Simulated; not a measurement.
**linear Cu chain: how converged is the conductance?**

How cheap may the settings be?

Program: an electronic-structure code. Level of theory: DFT PBE, plane waves, PAW; relaxation of a chain's period, in the first sound run; inputs show where later runs differ. Results are calculated unless marked as measured.

Report form: the programs' logs are mostly left out.

## 1. The starting structure

The cell holds 1 atom: 1 Cu. Cell: a = 7.500 Å, b = 7.500 Å, c = 2.455 Å, α = 90.0°, β = 90.0°, γ = 90.0°. Vacuum lies along a and b. The structure's axis is c.

## 2. The relaxed wire

Band widths follow the bond lengths, so the chain is relaxed first. The atoms and the third cell vector are free; the box across stays fixed as vacuum. Moments are seeded so that a magnetic state can form if it lies lower. A Fermi-Dirac smearing is set since the result may be a metal. The pressure printed is a third of the stress's trace over the whole box, vacuum included; only the stress along the axis is relaxed.

input.yaml reads:

```yaml
crystal:
  lattice:
    - [7.5, 0.0, 0.0]
    - [0.0, 7.5, 0.0]
    - [0.0, 0.0, 2.4552]
  atoms:
    - { symbol: Cu, position: [0.5, 0.5, 0.0], spin: 0.5 }
magnetization:
  spin_polarized: true
kpoints:
  mp_grid: { grid: [1, 1, 33] }
scf:
  occupations: { method: fermi_dirac, width: 0.05 }
hamiltonian:
  xc: pbe
relax:
  cell: { fix: [a, b, alpha, beta, gamma] }
  max_steps: 60
```

Command:

```sh
$ dft run input.yaml --threads 4 --pin off --max-ram 8192MiB --backend cpu --events-out ev --progress --plain --runs-dir out
```

The job ended after 7.4 s (4 threads of Arm Neoverse V2, shared host; peak memory 0.39 GiB).

Relaxation path:

```csv
step,energy less that of the first step (eV),largest force component (eV/Å),pressure (GPa),volume (Å³)
1,0.0000,0.0000,-0.65,138.10
2,-0.0281,0.0000,-0.50,135.16
3,-0.0519,0.0000,0.04,128.43
4,-0.0529,0.0000,-0.07,129.52
5*,-0.0521,0.0000,-0.07,129.52
```

Relaxation steps marked * repeat the geometry before them on a plane-wave basis chosen anew for their cell, so energy and pressure can jump there.

```csv
cell as run,before,after,change
c (Å),2.455,2.303,-6.2 %
```

The relaxed structure:

```xyz
1
Lattice="7.5000 0.0000 0.0000 0.0000 7.5000 0.0000 0.0000 0.0000 2.3025" Properties=species:S:1:pos:R:3
Cu    3.7500    3.7500    0.0000
```

This step gave:

```yaml
energy_at_zero_smearing: -6623.1817 eV
cell_length_along_the_wire: 2.303 Å
```

The cell's length comes to 2.303 Å with no moment.

## 3. The open system, lattice sites 14, setting base run

This step: DFT PBE, plane waves, PAW; transmission of a junction in a chain.

System of this step: linear Cu chain, one bond stretched by 0.9 Å. The cell holds 14 atoms: 14 Cu. Its edges and angles: a = 7.500 Å, b = 7.500 Å, c = 33.135 Å, α = 90.0°, β = 90.0°, γ = 90.0°. Vacuum lies along a and b. The structure's axis is c.

The base run has 14 atoms, a box of 7.5 Å, 420 eV and a smearing of 0.05 eV. The cell is read as a scatterer between two semi-infinite leads, named by two sites one period apart, and the states in its potential are matched to the leads' at each energy.

input.yaml reads:

```yaml
crystal:
  lattice:
    - [7.5, 0.0, 0.0]
    - [0.0, 7.5, 0.0]
    - [0.0, 0.0, 33.1354851477]
  atoms:
    - { symbol: Cu, position: [0.5, 0.5, 0.0] }
    - { symbol: Cu, position: [0.5, 0.5, 0.069488485] }
    - { symbol: Cu, position: [0.5, 0.5, 0.138976969] }
    - { symbol: Cu, position: [0.5, 0.5, 0.208465454] }
    - { symbol: Cu, position: [0.5, 0.5, 0.277953939] }
    - { symbol: Cu, position: [0.5, 0.5, 0.347442424] }
    - { symbol: Cu, position: [0.5, 0.5, 0.416930908] }
    - { symbol: Cu, position: [0.5, 0.5, 0.513580607] }
    - { symbol: Cu, position: [0.5, 0.5, 0.583069092] }
    - { symbol: Cu, position: [0.5, 0.5, 0.652557576] }
    - { symbol: Cu, position: [0.5, 0.5, 0.722046061] }
    - { symbol: Cu, position: [0.5, 0.5, 0.791534546] }
    - { symbol: Cu, position: [0.5, 0.5, 0.861023031] }
    - { symbol: Cu, position: [0.5, 0.5, 0.930511515] }
kpoints:
  mp_grid: { grid: [1, 1, 4] }
scf:
  occupations: { method: fermi_dirac, width: 0.05 }
hamiltonian:
  xc: pbe
output:
  transmission:
    e_range: [-2, 2]
    de: 0.035
    kmesh: [1, 1]
    reduced_basis: true
    leads: [[13, 0]]
  write_potential: true
  write_density: true
  volumetric_format: npy
```

The job ended after 52 s (4 threads; peak memory 3.9 GiB; 3.2 min of CPU time).

Numbers from this step:

* energy at zero smearing: -92723.9495 eV
* transmission at the energy nearest the Fermi level, one spin: 0.7794
* channels at the energy nearest the Fermi level, one spin: 1
* step of the lead's Hamiltonian: 4.3 meV
* conductance of the lead as this run defines it: 1.101 G₀
* conductance of the junction: 0.8060 G₀

The transmission, one spin by energy, zero at the Fermi level:

```csv
energy (eV),"transmission, one spin"
-2.00,0.242
-1.90,0.269
-1.79,0.296
-1.69,0.322
-1.58,0.348
-1.48,0.376
-1.37,0.410
-1.23,0.473
-1.12,0.526
-1.02,0.605
-0.92,0.690
-0.81,0.796
-0.70,0.932
-0.60,1.19
-0.49,1.14
-0.39,1.25
-0.28,1.43
-0.18,1.86
-0.14,1.87
-0.07,0.766
-0.01,0.779
0.07,0.787
0.17,0.794
0.28,0.797
0.38,0.800
0.48,0.803
0.59,0.807
0.69,0.812
0.80,0.818
0.91,0.824
1.01,0.832
1.11,0.840
1.22,0.848
1.36,0.859
1.47,0.867
1.57,0.876
1.68,0.884
1.78,0.893
1.89,0.901
1.99,0.909
```

Table of open channels of the lead, one spin by energy, zero at the Fermi level:

```csv
energy (eV),"open channels of the lead, one spin"
-2.000,1
-1.790,1
-1.615,3
-1.405,3
-1.195,3
-0.985,4
-0.810,6
-0.600,6
-0.390,4
-0.215,4
-0.005,1
0.205,1
0.415,1
0.590,1
0.800,1
1.010,1
1.185,1
1.395,1
1.605,1
1.815,1
```

By hand: the program gives 1.1102 × 10^14 S/m² over the cell's cross-section of 56.25 Å² = 5.625 × 10^-19 m², so one cell conducts 6.245 × 10^-5 S. Divided by G0 = 2e²/h = 7.748 × 10^-5 S this is 0.806 G0, a resistance of 16.0 kΩ.

The conductance is 0.806 G₀, with 1 channel a spin open in the lead. The lead alone conducts 1.10 G₀, not 1, since a band edge lies within the thermal window. The lead's Hamiltonian steps by 4.3 meV, which the program lets pass, though it counts in the error estimate. The largest term of the program's error estimate is 11 %.

## 4. Transmission between the leads, lattice sites 8, k-mesh 1×1×7

System of this step: linear Cu chain, one bond stretched by 0.9 Å. The cell holds 8 atoms: 8 Cu. Cell: a = 7.500 Å, b = 7.500 Å, c = 19.320 Å, α = 90.0°, β = 90.0°, γ = 90.0°. Vacuum lies along a and b. The structure's axis is c.

From the base run, the number of lead atoms is changed: the potential has to level off between the scatterer and its image for the ends to act as leads. Against the base run, the mesh along the wire has 7 points against 4.

input.yaml reads:

```yaml
crystal:
  lattice:
    - [7.5, 0.0, 0.0]
    - [0.0, 7.5, 0.0]
    - [0.0, 0.0, 19.3202772272]
  atoms:
    - { symbol: Cu, position: [0.5, 0.5, 0.0] }
    - { symbol: Cu, position: [0.5, 0.5, 0.119177102] }
    - { symbol: Cu, position: [0.5, 0.5, 0.238354204] }
    - { symbol: Cu, position: [0.5, 0.5, 0.357531307] }
    - { symbol: Cu, position: [0.5, 0.5, 0.523291591] }
    - { symbol: Cu, position: [0.5, 0.5, 0.642468693] }
    - { symbol: Cu, position: [0.5, 0.5, 0.761645796] }
    - { symbol: Cu, position: [0.5, 0.5, 0.880822898] }
kpoints:
  mp_grid: { grid: [1, 1, 7] }
scf:
  occupations: { method: fermi_dirac, width: 0.05 }
hamiltonian:
  xc: pbe
output:
  transmission:
    e_range: [-2, 2]
    de: 0.035
    kmesh: [1, 1]
    reduced_basis: true
    leads: [[7, 0]]
  write_potential: true
  write_density: true
  volumetric_format: npy
```

Elapsed: 28 s, on 4 threads; peak memory 1.9 GiB; 97 s of CPU time.

The run finished; it serves as a test, and its numbers are not taken as the result.

## 5. The open system, lattice sites 10, k-mesh 1×1×6

System of this step: linear Cu chain, one bond stretched by 0.9 Å. The cell holds 10 atoms: 10 Cu. Cell: a = 7.500 Å, b = 7.500 Å, c = 23.925 Å, α = 90.0°, β = 90.0°, γ = 90.0°. Vacuum lies along a and b. The structure's axis is c.

From the base run, the number of lead atoms is changed: the potential has to level off between the scatterer and its image for the ends to act as leads. Against the base run, the mesh along the wire has 6 points against 4.

input.yaml reads:

```yaml
crystal:
  lattice:
    - [7.5, 0.0, 0.0]
    - [0.0, 7.5, 0.0]
    - [0.0, 0.0, 23.9253465341]
  atoms:
    - { symbol: Cu, position: [0.5, 0.5, 0.0] }
    - { symbol: Cu, position: [0.5, 0.5, 0.096238299] }
    - { symbol: Cu, position: [0.5, 0.5, 0.192476598] }
    - { symbol: Cu, position: [0.5, 0.5, 0.288714897] }
    - { symbol: Cu, position: [0.5, 0.5, 0.384953196] }
    - { symbol: Cu, position: [0.5, 0.5, 0.518808505] }
    - { symbol: Cu, position: [0.5, 0.5, 0.615046804] }
    - { symbol: Cu, position: [0.5, 0.5, 0.711285103] }
    - { symbol: Cu, position: [0.5, 0.5, 0.807523402] }
    - { symbol: Cu, position: [0.5, 0.5, 0.903761701] }
kpoints:
  mp_grid: { grid: [1, 1, 6] }
scf:
  occupations: { method: fermi_dirac, width: 0.05 }
hamiltonian:
  xc: pbe
output:
  transmission:
    e_range: [-2, 2]
    de: 0.035
    kmesh: [1, 1]
    reduced_basis: true
    leads: [[9, 0]]
  write_potential: true
  write_density: true
  volumetric_format: npy
```

Wall time 35 s (4 threads); peak memory 2.7 GiB; 2.1 min of CPU time.

The two runs compared:

```csv
quantity,unsound run,this run,difference
"transmission at the energy nearest the Fermi level, one spin",0.77321,0.77216,0.00105
step of the lead's Hamiltonian (meV),8.3,3.9,4.4
conductance of the lead as this run defines it (G₀),1.0679,1.0739,-0.00595
conductance of the junction (G₀),0.79764,0.79960,-0.00196
```

One result that differs is the step of the lead's Hamiltonian, 8.3 meV against 3.9 meV.

The conductance is 0.800 G₀, with 1 channel a spin open in the lead. The conductance lies -0.8 % from that of the first transmission run. The lead's Hamiltonian steps by 3.9 meV, which the program lets pass, though it counts in the error estimate. The largest term of the program's error estimate is 17 %.

## 6. The open system, lattice sites 22, k-mesh 1×1×3

System of this step: linear Cu chain, one bond stretched by 0.9 Å. The cell holds 22 atoms: 22 Cu. Its edges and angles: a = 7.500 Å, b = 7.500 Å, c = 51.556 Å, α = 90.0°, β = 90.0°, γ = 90.0°. Vacuum lies along a and b. The structure's axis is c.

From the base run, the number of lead atoms is changed: the potential has to level off between the scatterer and its image for the ends to act as leads. Against the base run, the mesh along the wire has 3 points against 4.

input.yaml reads:

```yaml
crystal:
  lattice:
    - [7.5, 0.0, 0.0]
    - [0.0, 7.5, 0.0]
    - [0.0, 0.0, 51.5557623749]
  atoms:
    - { symbol: Cu, position: [0.5, 0.5, 0.0] }
    - { symbol: Cu, position: [0.5, 0.5, 0.044661053] }
    - { symbol: Cu, position: [0.5, 0.5, 0.089322107] }
    - { symbol: Cu, position: [0.5, 0.5, 0.13398316] }
    - { symbol: Cu, position: [0.5, 0.5, 0.178644213] }
    - { symbol: Cu, position: [0.5, 0.5, 0.223305267] }
    - { symbol: Cu, position: [0.5, 0.5, 0.26796632] }
    - { symbol: Cu, position: [0.5, 0.5, 0.312627373] }
    - { symbol: Cu, position: [0.5, 0.5, 0.357288427] }
    - { symbol: Cu, position: [0.5, 0.5, 0.40194948] }
    - { symbol: Cu, position: [0.5, 0.5, 0.446610533] }
    - { symbol: Cu, position: [0.5, 0.5, 0.508728413] }
    - { symbol: Cu, position: [0.5, 0.5, 0.553389467] }
    - { symbol: Cu, position: [0.5, 0.5, 0.59805052] }
    - { symbol: Cu, position: [0.5, 0.5, 0.642711573] }
    - { symbol: Cu, position: [0.5, 0.5, 0.687372627] }
    - { symbol: Cu, position: [0.5, 0.5, 0.73203368] }
    - { symbol: Cu, position: [0.5, 0.5, 0.776694733] }
    - { symbol: Cu, position: [0.5, 0.5, 0.821355787] }
    - { symbol: Cu, position: [0.5, 0.5, 0.86601684] }
    - { symbol: Cu, position: [0.5, 0.5, 0.910677893] }
    - { symbol: Cu, position: [0.5, 0.5, 0.955338947] }
kpoints:
  mp_grid: { grid: [1, 1, 3] }
scf:
  occupations: { method: fermi_dirac, width: 0.05 }
hamiltonian:
  xc: pbe
output:
  transmission:
    e_range: [-2, 2]
    de: 0.035
    kmesh: [1, 1]
    reduced_basis: true
    leads: [[21, 0]]
  write_potential: true
  write_density: true
  volumetric_format: npy
```

Run time: 1.7 min. Hardware: 4 threads; peak memory 6.1 GiB; 6.1 min of CPU time.

The conductance is 0.832 G₀, with 1 channel a spin open in the lead. The conductance lies +3.3 % from that of the first transmission run. The lead's Hamiltonian steps by 3.3 meV, which the program lets pass, though it counts in the error estimate. The largest term of the program's error estimate is 11 %.

## 7. Transmission, box width 5 Å

System of this step: linear Cu chain, one bond stretched by 0.9 Å. The cell holds 14 atoms: 14 Cu. Cell: a = 5.000 Å, b = 5.000 Å, c = 33.135 Å, α = 90.0°, β = 90.0°, γ = 90.0°. The structure's axis is c.

From the base run, the box is changed in width: a narrow box couples the chain to its images, a wide one costs plane waves.

input.yaml reads:

```yaml
crystal:
  lattice:
    - [5.0, 0.0, 0.0]
    - [0.0, 5.0, 0.0]
    - [0.0, 0.0, 33.1354851477]
  atoms:
    - { symbol: Cu, position: [0.5, 0.5, 0.0] }
    - { symbol: Cu, position: [0.5, 0.5, 0.069488485] }
    - { symbol: Cu, position: [0.5, 0.5, 0.138976969] }
    - { symbol: Cu, position: [0.5, 0.5, 0.208465454] }
    - { symbol: Cu, position: [0.5, 0.5, 0.277953939] }
    - { symbol: Cu, position: [0.5, 0.5, 0.347442424] }
    - { symbol: Cu, position: [0.5, 0.5, 0.416930908] }
    - { symbol: Cu, position: [0.5, 0.5, 0.513580607] }
    - { symbol: Cu, position: [0.5, 0.5, 0.583069092] }
    - { symbol: Cu, position: [0.5, 0.5, 0.652557576] }
    - { symbol: Cu, position: [0.5, 0.5, 0.722046061] }
    - { symbol: Cu, position: [0.5, 0.5, 0.791534546] }
    - { symbol: Cu, position: [0.5, 0.5, 0.861023031] }
    - { symbol: Cu, position: [0.5, 0.5, 0.930511515] }
kpoints:
  mp_grid: { grid: [1, 1, 4] }
scf:
  occupations: { method: fermi_dirac, width: 0.05 }
hamiltonian:
  xc: pbe
output:
  transmission:
    e_range: [-2, 2]
    de: 0.035
    kmesh: [1, 1]
    reduced_basis: true
    leads: [[13, 0]]
  write_potential: true
  write_density: true
  volumetric_format: npy
```

It took 25 s on 4 threads; peak memory 1.7 GiB.

The run finished; it serves as a test, and its numbers are not taken as the result.

The two runs compared:

```csv
quantity,this run,sound run,difference
energy at zero smearing (eV),-92729.34,-92723.95,-5.39
"transmission at the energy nearest the Fermi level, one spin",0.80790,0.77942,0.0285
step of the lead's Hamiltonian (meV),8.3,4.3,4.00
conductance of the lead as this run defines it (G₀),1.2420,1.1007,0.141
conductance of the junction (G₀),0.88118,0.80599,0.0752
```

One result that differs is the step of the lead's Hamiltonian, 8.3 meV against 4.3 meV.

## 8. Transmission, box width 6 Å

The cell differs from the one that the last finished run ended in (a 5.000 → 6.000 Å, b 5.000 → 6.000 Å).

input.yaml, as its differences from that of step 7:

```diff
@@ -2,4 +2,4 @@
   lattice:
-    - [5.0, 0.0, 0.0]
-    - [0.0, 5.0, 0.0]
+    - [6.0, 0.0, 0.0]
+    - [0.0, 6.0, 0.0]
     - [0.0, 0.0, 33.1354851477]
```

Elapsed: 41 s, on 4 threads; peak memory 2.6 GiB; 2.3 min of CPU time.

Transmission, one spin against energy, zero at the Fermi level:

```csv
energy (eV),"transmission, one spin"
-2.000,0.237
-1.790,0.290
-1.615,0.331
-1.405,0.386
-1.195,0.479
-0.985,0.634
-0.810,0.841
-0.600,1.10
-0.390,1.24
-0.215,1.67
-0.145,2.01
-0.005,0.787
0.205,0.802
0.415,0.806
0.590,0.811
0.800,0.821
1.010,0.834
1.185,0.847
1.395,0.864
1.605,0.881
1.815,0.897
```

The conductance is 0.821 G₀, with 1 channel a spin open in the lead. The conductance lies +1.8 % from that of the first transmission run. The cell's energy moves by -1.41 eV against the base run, a measure of how much the chain feels its images. The lead's Hamiltonian steps by 5.1 meV, which the program lets pass, though it counts in the error estimate. The largest term of the program's error estimate is 12 %.

## 9. Transmission, box width 10 Å

The cell differs from that of the last finished run only in the vacuum's length (a 6.000 → 10.000 Å, b 6.000 → 10.000 Å).

input.yaml, as its differences from that of step 8:

```diff
@@ -2,4 +2,4 @@
   lattice:
-    - [6.0, 0.0, 0.0]
-    - [0.0, 6.0, 0.0]
+    - [10.0, 0.0, 0.0]
+    - [0.0, 10.0, 0.0]
     - [0.0, 0.0, 33.1354851477]
```

Wall time 2.6 min (4 threads); peak memory 6.6 GiB.

The conductance is 0.803 G₀, with 1 channel a spin open in the lead. The conductance lies -0.4 % from that of the first transmission run. The cell's energy moves by +0.24 eV against the base run, a measure of how much the chain feels its images. The lead's Hamiltonian steps by 4.3 meV, which the program lets pass, though it counts in the error estimate. The largest term of the program's error estimate is 11 %.

## 10. Transmission between the leads, 14 atoms, cutoff 250 eV

From the base run, the cutoff is changed: it sets the number of plane waves, and with it time and memory. Against the base run, the cutoff is 250 eV against 420.

input.yaml, as its differences from that of step 9:

```diff
@@ -2,4 +2,4 @@
   lattice:
-    - [10.0, 0.0, 0.0]
-    - [0.0, 10.0, 0.0]
+    - [7.5, 0.0, 0.0]
+    - [0.0, 7.5, 0.0]
     - [0.0, 0.0, 33.1354851477]
@@ -36 +36,3 @@
   volumetric_format: npy
+basis:
+  ecutwfc: "250 eV"
```

Elapsed: 28 s, on 4 threads; peak memory 1.9 GiB.

The run finished; it serves as a test, and its numbers are not taken as the result.

The two runs compared:

```csv
quantity,this run,sound run,difference
energy at zero smearing (eV),-92693.22,-92723.95,30.7
"transmission at the energy nearest the Fermi level, one spin",0.81503,0.77942,0.0356
step of the lead's Hamiltonian (meV),2,4.3,-2.3
conductance of the lead as this run defines it (G₀),0.99997,1.1007,-0.101
conductance of the junction (G₀),0.81427,0.80599,0.00828
```

The two runs differ clearly in the step of the lead's Hamiltonian: 2 meV against 4.3 meV.

## 11. Transmission between the leads, 14 atoms, cutoff 330 eV

From the base run, the cutoff is changed: it sets the number of plane waves, and with it time and memory. Against the base run, the cutoff is 330 eV against 420.

input.yaml, as its differences from that of step 10:

```diff
@@ -37,2 +37,2 @@
 basis:
-  ecutwfc: "250 eV"
+  ecutwfc: "330 eV"
```

Wall time 40 s (4 threads); peak memory 2.7 GiB; 2.4 min of CPU time.

Table of transmission, one spin by energy, zero at the Fermi level:

```csv
energy (eV),"transmission, one spin"
-2.00,0.241
-1.90,0.268
-1.79,0.295
-1.69,0.321
-1.58,0.349
-1.48,0.378
-1.37,0.412
-1.23,0.474
-1.12,0.527
-1.02,0.608
-0.92,0.687
-0.81,0.787
-0.70,0.931
-0.60,1.20
-0.49,1.14
-0.39,1.26
-0.28,1.44
-0.18,1.90
-0.07,0.768
-0.01,0.780
0.07,0.787
0.17,0.793
0.28,0.796
0.38,0.799
0.48,0.802
0.59,0.807
0.69,0.812
0.80,0.818
0.91,0.825
1.01,0.832
1.11,0.840
1.22,0.848
1.36,0.859
1.47,0.868
1.57,0.876
1.68,0.884
1.78,0.893
1.89,0.901
1.99,0.910
```

The conductance is 0.798 G₀, with 1 channel a spin open in the lead. The conductance lies -1.0 % from that of the first transmission run. The lead's Hamiltonian steps by 3.9 meV, which the program lets pass, though it counts in the error estimate. The largest term of the program's error estimate is 10 %.

## 12. Transmission between the leads, 14 atoms, cutoff 550 eV

From the base run, the cutoff is changed: it sets the number of plane waves, and with it time and memory. Against the base run, the cutoff is 550 eV against 420.

input.yaml, as its differences from that of step 11:

```diff
@@ -37,2 +37,2 @@
 basis:
-  ecutwfc: "330 eV"
+  ecutwfc: "550 eV"
```

The job ended after 80 s (4 threads; peak memory 5.6 GiB; 4.7 min of CPU time).

The conductance is 0.806 G₀, with 1 channel a spin open in the lead. The conductance lies -0.0 % from that of the first transmission run. The lead's Hamiltonian steps by 4.2 meV, which the program lets pass, though it counts in the error estimate. The largest term of the program's error estimate is 11 %.

(Part 1 of 2 ends here.)

[Logs are printed without paths, hosts, clocks, repeated set-up lines and the standing remarks that a program may print on its own settings, such as how far it seeks lower states.]

[Hosts, paths, dates, database ids (printed as entryN), source tags and the programs' standing remarks are cut or masked in the printed files.]
